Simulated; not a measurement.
# Calculated records

**The puckered SnSe bilayer (AB) under a gate**

The cell holds 8 atoms: 4 Sn and 4 Se. Its edges and angles: a = 4.392 Å, b = 4.241 Å, c = 47.263 Å, α = 90.0°, β = 90.0°, γ = 90.0°. Regions: layer 1: puckered SnSe, 4 atoms (2 Sn and 2 Se); layer 2: puckered SnSe, 4 atoms (2 Sn and 2 Se). Vacuum lies along c.

| Quantity | Value |
| --- | --- |
| method | plane-wave DFT, PBE-D3(BJ), built-in PAW (and 2 further levels or steps) |
| program | unnamed code |
| settings of one run | cutoff 420 eV, 32×34×1 k-mesh, Fermi-Dirac occupations, smearing width 0.02585 eV, 2 layers, stack puckered SnSe bilayer (AB), gates one, above, added electrons 0, PAW set soft 2, distance from the layer to a gate 5 Å |
| cost | 12 runs, 3.8 h in all on 4 threads of Arm Neoverse V1, shared host (the runs of this entry) |
| notes | The program’s warnings: xc potential rough in thin density. Spin-orbit coupling is left out, which matters for the bands of elements this heavy. |
| gap with uncharged gates | 0.893 eV |
| gate voltage at 10×10¹³ holes per cm² | -7.63 V |
| gate voltage at 10×10¹³ electrons per cm² | +6.89 V |
| total capacitance near 8×10¹³ holes per cm² | 2.24 µF/cm² |

Putting 10×10¹³ holes per cm² on the layer takes -7.63 V on the gate; how far the Fermi level moves against the bands is taken for single layers without spin and with an even electron count alone. Between the first holes and the first electrons the voltage runs over 2.36 V: the drop across the plates for that charge, plus the way of the Fermi level through the region of the 0.89 eV gap. The zero of the voltage lies where the smearing puts the uncharged Fermi level.

[Hosts, paths, dates, database ids (printed as entryN), source tags and the programs' standing remarks are cut or masked in the printed files.]

[Maps of the electrostatic potential energy from the program leave out the sawtooth potential of an applied field or a dipole correction, so their vacuum need not be flat; planar profiles and work functions include it.]
